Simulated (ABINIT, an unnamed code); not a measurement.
# AlGaP2 (zincblende [001] superlattice) (P-4m2): G0W0 with ABINIT, start to end

Aim: the G0W0 gap of AlGaP2 (zincblende [001] superlattice) (P-4m2) on LDA, step by step.

Calculated with ABINIT 10.8.3; LDA and many-body steps on it, plane waves.

The structure was built from a prototype and need not be the compound's stable phase.

## (1) The starting structure

Symmetry: P-4m2, No. 115, tetragonal system. The conventional cell has a = 3.832 Å, b = 3.832 Å, c = 5.405 Å, α = 90.00°, β = 90.00°, γ = 90.00°. Nearest to Ga lie 4 P at 2.34 Å. P has 2 Ga at 2.34 Å and 2 Al at 2.35 Å nearest. Al has 4 P at 2.35 Å nearest. It derives from GaP. Farther neighbours are not listed.

The structure was relaxed with LDA. The structure type comes from a generator and need not be one that this composition takes. The runs that relaxed it are not among those shown.

## (2) Ground state

This step: ABINIT 10.8.3; DFT, LDA, plane waves, norm-conserving pseudopotentials.

The ground-state density comes first.

run.abi reads:

```
acell 3*1.0 Angstrom
rprim 
  3.831797478269 -0.000000000000 -0.000000000000
  -0.000000000000 3.831797478269 0.000000000000
  -0.000000000000 0.000000000000 5.404841216857
ntypat 3
znucl 31 15 13
natom 4
typat 1 2 3 2
xred 
  0.000000000000 0.000000000000 0.125000000000
  0.500000000000 0.000000000000 0.374249172141
  0.500000000000 0.500000000000 0.625000000000
  0.000000000000 0.500000000000 0.875750827859
pp_dirpath "pseudos"
pseudos "Ga.upf, P.upf, Al.upf"
ecut 45
ngkpt 6 6 4
nshiftk 1
shiftk 0 0 0
kptopt 1
chksymbreak 0
nband 23
occopt 1
tolvrs 1e-10
nstep 60
prtwf 0
optforces 0
optstress 0
indata_prefix "in"
outdata_prefix "out"
tmpdata_prefix "tmp"
```

Launch:

```
OMP_NUM_THREADS=1 mpirun -n 4 abinit run.abi > log
```

Numbers of over 12 decimals in the logs are rounded to 6 here.

The program printed:

```text
.Version 10.8.3 of ABINIT. v10.8.2 released Aug 2026.

 Symmetries : space group P-4 m 2 (#115); Bravais tP (primitive tetrag.)
================================================================================
 Values of the parameters that define the memory need of the present run
     intxc =       0    ionmov =       0      iscf =       7    lmnmax =       6
     lnmax =       6     mgfft =      64  mpssoang =       3    mqgrid =    3085
     natom =       4  nloc_mem =       1    nspden =       1   nspinor =       1
    nsppol =       1      nsym =       8    n1xccc =    2501    ntypat =       3
    occopt =       1   xclevel =       1
-    mband =          23        mffmem =           1         mkmem =           8
       mpw =        7752          nfft =      129600          nkpt =          30
================================================================================
  Rough estimation (10% accuracy) of disk space for files :
================================================================================

--------------------------------------------------------------------------------
------------- Echo of variables that govern the present computation ------------
--------------------------------------------------------------------------------
 -outvars: echo values of preprocessed input variables --------
            acell      1.8897261259E+00  1.8897261259E+00  1.8897261259E+00 Bohr

      chksymbreak           0
             ecut      4.50000000E+01 Hartree
-          fftalg         312

              ixc       -1012
              kpt      0.00000000E+00  0.00000000E+00  0.00000000E+00
                       1.66666667E-01  0.00000000E+00  0.00000000E+00
                       3.33333333E-01  0.00000000E+00  0.00000000E+00
                       5.00000000E-01  0.00000000E+00  0.00000000E+00
                       1.66666667E-01  1.66666667E-01  0.00000000E+00
                       3.33333333E-01  1.66666667E-01  0.00000000E+00
                       5.00000000E-01  1.66666667E-01  0.00000000E+00
                       3.33333333E-01  3.33333333E-01  0.00000000E+00
                       5.00000000E-01  3.33333333E-01  0.00000000E+00
   [... 19 further rows ...]
                       5.00000000E-01  3.33333333E-01  5.00000000E-01
                       5.00000000E-01  5.00000000E-01  5.00000000E-01
         kptrlatt        6    0    0      0    6    0      0    0    4
          kptrlen      4.08546786E+01
P           mkmem           8
            natom           4
            nband          23
            ngfft          45      45      64
             nkpt          30
            nstep          60
             nsym           8
           ntypat           3
              occ      2.000000  2.000000  2.000000  2.000000  2.000000  2.000000
                       2.000000  2.000000  2.000000  2.000000  2.000000  2.000000
                       2.000000  2.000000  2.000000  2.000000  2.000000  0.000000
                       0.000000  0.000000  0.000000  0.000000  0.000000
        optforces           0
        optstress           0
            prtwf           0
            rprim      3.8317974783E+00 -0.0000000000E+00 -0.0000000000E+00
[...]
spgroup         115

           tolvrs      1.00000000E-10

             xred      0.0000000000E+00  0.0000000000E+00  1.2500000000E-01
[...]
znucl       31.00000   15.00000   13.00000

================================================================================

 chkinp: Checking input parameters for consistency.

================================================================================
== DATASET  1 ==================================================================
-   mpi_nproc: 4, omp_nthreads: 1 (-1 if OMP is not activated)

--- !DatasetInfo
iteration_state: {dtset: 1, }
dimensions: {natom: 4, nkpt: 30, mband: 23, nsppol: 1, nspinor: 1, nspden: 1, mpw: 7752, }
cutoff_energies: {ecut:  45.0, pawecutdg:  -1.0, }
electrons: {nelect:   3.40000000E+01, charge:   0.00000000E+00, occopt:   1.00000000E+00, tsmear:   1.00000000E-02, }

 Real(R)+Recip(G) space primitive vectors, cartesian coordinates (Bohr,Bohr^-1):
 R(1)=  7.2410478  0.0000000  0.0000000  G(1)=  0.1381016  0.0000000  0.0000000
 R(2)=  0.0000000  7.2410478  0.0000000  G(2)=  0.0000000  0.1381016  0.0000000
 R(3)=  0.0000000  0.0000000 10.2136697  G(3)=  0.0000000  0.0000000  0.0979080
 Unit cell volume ucvol=  5.3553103E+02 bohr^3
 Angles (23,13,12)=  9.00000000E+01  9.00000000E+01  9.00000000E+01 degrees

 getcut: wavevector=  0.0000  0.0000  0.0000  ngfft=  45  45  64
         ecut(hartree)=     45.000   => boxcut(ratio)=   2.01224

--- Pseudopotential description ------------------------------------------------
- Ga Generated using ONCVPSP code by D. R. Hamann
- 31.00000  21.00000  180309                  znucl, zion, pspdat
12 -1012 2 -1 1858                            pspcod,pspxc,lmax,lloc,mmax
     nproj     2     2     2
  pspatm : epsatm=   21.89818218
         --- l  ekb(1:nproj) -->
[...]
pspatm: atomic psp has been read  and splines computed

- P Generated using ONCVPSP code by D. R. Hamann
- 15.00000   5.00000  180309                  znucl, zion, pspdat
12 -1012 2 -1 1298                            pspcod,pspxc,lmax,lloc,mmax
     nproj     2     2     2
  pspatm : epsatm=    7.03163270
         --- l  ekb(1:nproj) -->
[...]
pspatm: atomic psp has been read  and splines computed

- Al Generated using ONCVPSP code by D. R. Hamann
- 13.00000   3.00000  180309                  znucl, zion, pspdat
12 -1012 2 -1 1854                            pspcod,pspxc,lmax,lloc,mmax
     nproj     2     2     2
  pspatm : epsatm=    0.57439143
         --- l  ekb(1:nproj) -->
[...]
pspatm: atomic psp has been read  and splines computed

   1.24221853E+03                                ecore*ucvol(ha*bohr**3)
--------------------------------------------------------------------------------

_setup2: Arith. and geom. avg. npw (full set) are    7722.104    7722.090

================================================================================

--- !BeginCycle
iteration_state: {dtset: 1, }
solver: {iscf: 7, nstep: 60, nline: 4, wfoptalg: 0, }
tolerances: {tolvrs: 1.00E-10, }

     iter   Etot(hartree)      deltaE(h)  residm     vres2
 ETOT  1  -258.78908247754    -2.588E+02 5.424E-01 1.359E+04
 ETOT  2  -260.77758053325    -1.988E+00 1.142E-01 2.516E+04
 ETOT  3  -263.79463392155    -3.017E+00 1.348E-01 3.737E+03
 ETOT  4  -264.08922338369    -2.946E-01 1.543E-01 1.586E+03
 ETOT  5  -264.26762273874    -1.784E-01 1.473E-02 1.570E+02
 ETOT  6  -264.27393510950    -6.312E-03 6.998E-03 1.016E+02
 ETOT  7  -264.28568711688    -1.175E-02 4.636E-03 4.900E+00
 ETOT  8  -264.28618978378    -5.027E-04 6.158E-03 2.776E+00
 ETOT  9  -264.28662572254    -4.359E-04 7.121E-03 2.000E-02
 ETOT 10  -264.28662816165    -2.439E-06 2.177E-03 4.983E-05
 ETOT 11  -264.28662816808    -6.437E-09 1.399E-03 2.366E-06
 ETOT 12  -264.28662816881    -7.225E-10 3.885E-04 1.502E-07
 ETOT 13  -264.28662816881    -1.307E-12 4.734E-04 5.574E-10
 ETOT 14  -264.28662816880     6.935E-12 1.947E-04 3.106E-11

 At SCF step   14       vres2   =  3.11E-11 < tolvrs=  1.00E-10 =>converged.

--- !ResultsGS
iteration_state: {dtset: 1, }
comment   : Summary of ground state results
lattice_vectors:
- [  7.2410478,  -0.0000000,  -0.0000000, ]
- [ -0.0000000,   7.2410478,   0.0000000, ]
- [ -0.0000000,   0.0000000,  10.2136697, ]
lattice_lengths: [   7.24105,    7.24105,   10.21367, ]
lattice_angles: [ 90.000,  90.000,  90.000, ] # degrees, (23, 13, 12)
lattice_volume:   5.3553103E+02
convergence: {deltae:  6.935E-12, res2:  3.106E-11, residm:  1.947E-04, diffor:  0.000E+00, }
etotal    :  -2.64286628E+02
entropy   :   0.00000000E+00
fermie    :   1.76250413E-01
cartesian_stress_tensor: null
pressure_GPa: null
xred      :
- [  0.0000E+00,   0.0000E+00,   1.2500E-01, Ga]
- [  5.0000E-01,   0.0000E+00,   3.7425E-01,  P]
- [  5.0000E-01,   5.0000E-01,   6.2500E-01, Al]
- [  0.0000E+00,   5.0000E-01,   8.7575E-01,  P]
cartesian_forces: null
force_length_stats: {min: null, max: null, mean: null, }

 Integrated electronic density in atomic spheres:
 ------------------------------------------------
 Atom  Sphere_radius  Integrated_density
[...]
4        2.00000          2.83493452
================================================================================

 ----iterations are completed or convergence reached----

 Mean square residual over all n,k,spin=   72.903E-08; max=  19.467E-05
 reduced coordinates (array xred) for    4 atoms
       0.000000000000      0.000000000000      0.125000000000
       0.500000000000      0.000000000000      0.374249172141
       0.500000000000      0.500000000000      0.625000000000
       0.000000000000      0.500000000000      0.875750827859
 rms dE/dt=  0.0000E+00; max dE/dt=  0.0000E+00; dE/dt below (all hartree)
    1       0.000000000000      0.000000000000      0.000000000000
    2       0.000000000000      0.000000000000      0.000000000000
    3       0.000000000000      0.000000000000      0.000000000000
    4       0.000000000000      0.000000000000      0.000000000000

 cartesian coordinates (angstrom) at end:
    1      0.000000     0.000000     0.675605
    2      1.915899     0.000000     2.022757
    3      1.915899     1.915899     3.378026
    4      0.000000     1.915899     4.733294
 length scales=  1.889726125908  1.889726125908  1.889726125908 bohr
              =  1.000000000000  1.000000000000  1.000000000000 angstroms
 prteigrs : about to open file out_EIG
 Fermi (or HOMO) energy (hartree) =   0.17625   Average Vxc (hartree)=  -0.36014
 Eigenvalues (hartree) for nkpt=  30  k points:
 kpt#   1, nband= 23, wtk=  0.00694, kpt=  0.0000  0.0000  0.0000 (reduced coord)
  -5.06345   -3.26828   -3.26815   -3.26815   -0.35961   -0.35629   -0.35629   -0.35455
  -0.35329   -0.27142   -0.16851   -0.05046    0.08498    0.08498    0.17470    0.17625
   0.17625    0.23121    0.23978    0.27920    0.32856    0.32876    0.32876
 prteigrs : prtvol=0 or 1, do not print more k-points.

--- !EnergyTerms
iteration_state     : {dtset: 1, }
comment             : Components of total free energy in Hartree
kinetic             :  1.26011040417777E+02
hartree             :  1.34051532479266E+02
xc                  : -3.04953511264296E+01
Ewald energy        : -1.02963930506712E+02
psp_core            :  2.31960141755567E+00
local_psp           : -3.36535725085307E+02
non_local_psp       : -5.66737957649509E+01
total_energy        : -2.64286628168800E+02
total_energy_eV     : -7.19160551874919E+03
band_energy         : -3.33349209065284E+01

== END DATASET(S) ==============================================================
================================================================================

 -outvars: echo values of variables after computation  --------
           etotal     -2.6428662817E+02
            nband          23
             nkpt          30
          spgroup         115
 [... the other variables as echoed above ...]

 Calculation completed.
```

Elapsed: 58 s, on 4 MPI ranks of Arm Neoverse V2, shared host; peak memory 0.43 GiB; 3.9 min of CPU time.

Numbers from this step:

- total energy: -7191.6055 eV
- gap: 1.440 eV
- k of the valence top: 0, 0, 0
- k of the conduction bottom: 0.5, 0.5, 0
- least direct gap: 1.496 eV

The gap is indirect, with the least direct gap 0.06 eV higher.

## (3) Empty states on the mesh, 4×4×4 mesh, 317 bands

The sums over transitions need many empty states on a uniform mesh; this step solves for them.

Changes to run.abi since step 2:

```diff
@@ -17,3 +17,3 @@
 ecut 45
-ngkpt 6 6 4
+ngkpt 4 4 4
 nshiftk 1
@@ -22,9 +22,10 @@
 chksymbreak 0
-nband 23
-occopt 1
-tolvrs 1e-10
+iscf -2
+irdden 1
+istwfk *1
+nband 317
+nbdbuf 28
+tolwfr 1e-09
 nstep 60
-prtwf 0
-optforces 0
-optstress 0
+prtvol 0
 indata_prefix "in"
```

The program printed:

```text
.Version 10.8.3 of ABINIT. v10.8.2 released Aug 2026.

 Symmetries : space group P-4 m 2 (#115); Bravais tP (primitive tetrag.)
[... echo of the input left out ...]
== DATASET  1 ==================================================================
-   mpi_nproc: 4, omp_nthreads: 1 (-1 if OMP is not activated)

--- !DatasetInfo
iteration_state: {dtset: 1, }
dimensions: {natom: 4, nkpt: 18, mband: 317, nsppol: 1, nspinor: 1, nspden: 1, mpw: 7774, }
cutoff_energies: {ecut:  45.0, pawecutdg:  -1.0, }
electrons: {nelect:   3.40000000E+01, charge:   0.00000000E+00, occopt:   1.00000000E+00, tsmear:   1.00000000E-02, }

 Real(R)+Recip(G) space primitive vectors, cartesian coordinates (Bohr,Bohr^-1):
 R(1)=  7.2410478  0.0000000  0.0000000  G(1)=  0.1381016  0.0000000  0.0000000
 R(2)=  0.0000000  7.2410478  0.0000000  G(2)=  0.0000000  0.1381016  0.0000000
 R(3)=  0.0000000  0.0000000 10.2136697  G(3)=  0.0000000  0.0000000  0.0979080
 Unit cell volume ucvol=  5.3553103E+02 bohr^3
 Angles (23,13,12)=  9.00000000E+01  9.00000000E+01  9.00000000E+01 degrees

 getcut: wavevector=  0.0000  0.0000  0.0000  ngfft=  45  45  64
         ecut(hartree)=     45.000   => boxcut(ratio)=   2.01224

--- Pseudopotential description ------------------------------------------------
- Ga Generated using ONCVPSP code by D. R. Hamann
- 31.00000  21.00000  180309                  znucl, zion, pspdat
12 -1012 2 -1 1858                            pspcod,pspxc,lmax,lloc,mmax
     nproj     2     2     2
  pspatm : epsatm=   21.89818218
         --- l  ekb(1:nproj) -->
             0    4.942386   -1.222782
             1   -5.724586   -1.365263
             2  -10.663097   -3.851155
 pspatm: atomic psp has been read  and splines computed

- P Generated using ONCVPSP code by D. R. Hamann
- 15.00000   5.00000  180309                  znucl, zion, pspdat
12 -1012 2 -1 1298                            pspcod,pspxc,lmax,lloc,mmax
     nproj     2     2     2
  pspatm : epsatm=    7.03163270
         --- l  ekb(1:nproj) -->
[...]
pspatm: atomic psp has been read  and splines computed

- Al Generated using ONCVPSP code by D. R. Hamann
- 13.00000   3.00000  180309                  znucl, zion, pspdat
12 -1012 2 -1 1854                            pspcod,pspxc,lmax,lloc,mmax
     nproj     2     2     2
  pspatm : epsatm=    0.57439143
         --- l  ekb(1:nproj) -->
[...]
pspatm: atomic psp has been read  and splines computed

--------------------------------------------------------------------------------

================================================================================
 prteigrs : about to open file out_EIG
 Non-SCF case, kpt    1 (  0.00000  0.00000  0.00000), residuals and eigenvalues=
  1.36E-10  8.86E-11  1.07E-10  7.90E-11  3.61E-10  1.68E-10  2.17E-10  1.11E-10
  1.76E-10  8.95E-10  5.78E-11  3.60E-11  4.40E-11  6.81E-11  4.03E-11  5.06E-11
  7.43E-10  5.00E-11  5.56E-11  4.29E-11  5.21E-11  5.28E-11  4.55E-11  3.37E-11
[...]
1.69E-04  5.29E-05  1.14E-04  5.61E-04  4.78E-04
 -5.0635E+00 -3.2683E+00 -3.2682E+00 -3.2682E+00 -3.5961E-01 -3.5629E-01
 -3.5629E-01 -3.5455E-01 -3.5329E-01 -2.7142E-01 -1.6851E-01 -5.0459E-02
  8.4981E-02  8.4981E-02  1.7470E-01  1.7625E-01  1.7625E-01  2.3121E-01
[...]
4.7545E+00  4.7545E+00  4.7549E+00  4.7615E+00  4.7995E+00  4.8137E+00
  4.8137E+00  4.8157E+00  4.8272E+00  4.8321E+00  4.8469E+00  4.8682E+00
  4.8714E+00  4.8737E+00  4.8746E+00  4.8770E+00  4.8837E+00
 prteigrs : prtvol=0 or 1, do not print more k-points.

--- !ResultsGS
iteration_state: {dtset: 1, }
comment   : Summary of ground state results
lattice_vectors:
- [  7.2410478,  -0.0000000,  -0.0000000, ]
- [ -0.0000000,   7.2410478,   0.0000000, ]
- [ -0.0000000,   0.0000000,  10.2136697, ]
lattice_lengths: [   7.24105,    7.24105,   10.21367, ]
lattice_angles: [ 90.000,  90.000,  90.000, ] # degrees, (23, 13, 12)
lattice_volume:   5.3553103E+02
convergence: {deltae:  0.000E+00, res2:  0.000E+00, residm:  9.978E-10, diffor:  0.000E+00, }
etotal    :  -2.64286628E+02
entropy   :   0.00000000E+00
fermie    :   1.76250413E-01
cartesian_stress_tensor: null
pressure_GPa: null
xred      :
- [  0.0000E+00,   0.0000E+00,   1.2500E-01, Ga]
- [  5.0000E-01,   0.0000E+00,   3.7425E-01,  P]
- [  5.0000E-01,   5.0000E-01,   6.2500E-01, Al]
- [  0.0000E+00,   5.0000E-01,   8.7575E-01,  P]
cartesian_forces: null
force_length_stats: {min: null, max: null, mean: null, }

 Integrated electronic density in atomic spheres:
 ------------------------------------------------
 Atom  Sphere_radius  Integrated_density
[...]
================================================================================

 ----iterations are completed or convergence reached----

 Mean square residual over all n,k,spin=   41.656E-11; max=  99.776E-11
 reduced coordinates (array xred) for    4 atoms
[...]
0.500000000000      0.500000000000      0.625000000000
       0.000000000000      0.500000000000      0.875750827859

 cartesian coordinates (angstrom) at end:
    1      0.000000     0.000000     0.675605
    2      1.915899     0.000000     2.022757
    3      1.915899     1.915899     3.378026
    4      0.000000     1.915899     4.733294
 length scales=  1.889726125908  1.889726125908  1.889726125908 bohr
              =  1.000000000000  1.000000000000  1.000000000000 angstroms
 prteigrs : about to open file out_EIG
 Eigenvalues (hartree) for nkpt=  18  k points:
 kpt#   1, nband=317, wtk=  0.01563, kpt=  0.0000  0.0000  0.0000 (reduced coord)
[...]
4.72649    4.73637    4.73637    4.75309    4.75453    4.75453    4.75492    4.76149
   4.79955    4.81369    4.81370    4.81571    4.82716    4.83215    4.84695    4.86818
   4.87143    4.87371    4.87461    4.87701    4.88369
 prteigrs : prtvol=0 or 1, do not print more k-points.

== END DATASET(S) ==============================================================
================================================================================

 -outvars: echo values of variables after computation  --------
            nband         317
             nkpt          18
          spgroup         115
 [... the other variables as echoed above ...]

 Calculation completed.
```

Elapsed: 9.3 min, on 4 MPI ranks; peak memory 0.99 GiB.

Numbers from this step:

```yaml
gap: 1.440 eV
k_of_the_valence_top: 0, 0, 0
k_of_the_conduction_bottom: 0.5, 0.5, 0
least_direct_gap: 1.496 eV
k_points_computed: 18
lowest_point_of_the_top_converged_band_above_the_valence_top: 119.0700 eV
```

On this mesh the gap is 1.440 eV.

[end of part 1 of 2]

[Paths, hosts, dates, memory and timing lines, banners, echoed tables and standing remarks are left out of the program output.]

[Logs are printed without paths, hosts, clocks, repeated set-up lines and the standing remarks that a program may print on its own settings, such as how far it seeks lower states.]

[Runs of the session that timed out or met a known fault of the program may be left out.]

[Hosts, paths, dates, database ids (printed as entryN), source tags and the programs' standing remarks are cut or masked in the printed files.]

[G0W0 gaps are taken among the corrected bands and points alone; a level outside them can change the order at an edge.]

[Where the unnamed code stands beside ABINIT at settings called matched, ABINIT's density can come from a denser mesh and the files from another edition; pairs whose starting gaps differed by over 0.03 eV were left out, so agreement reads better than it is.]
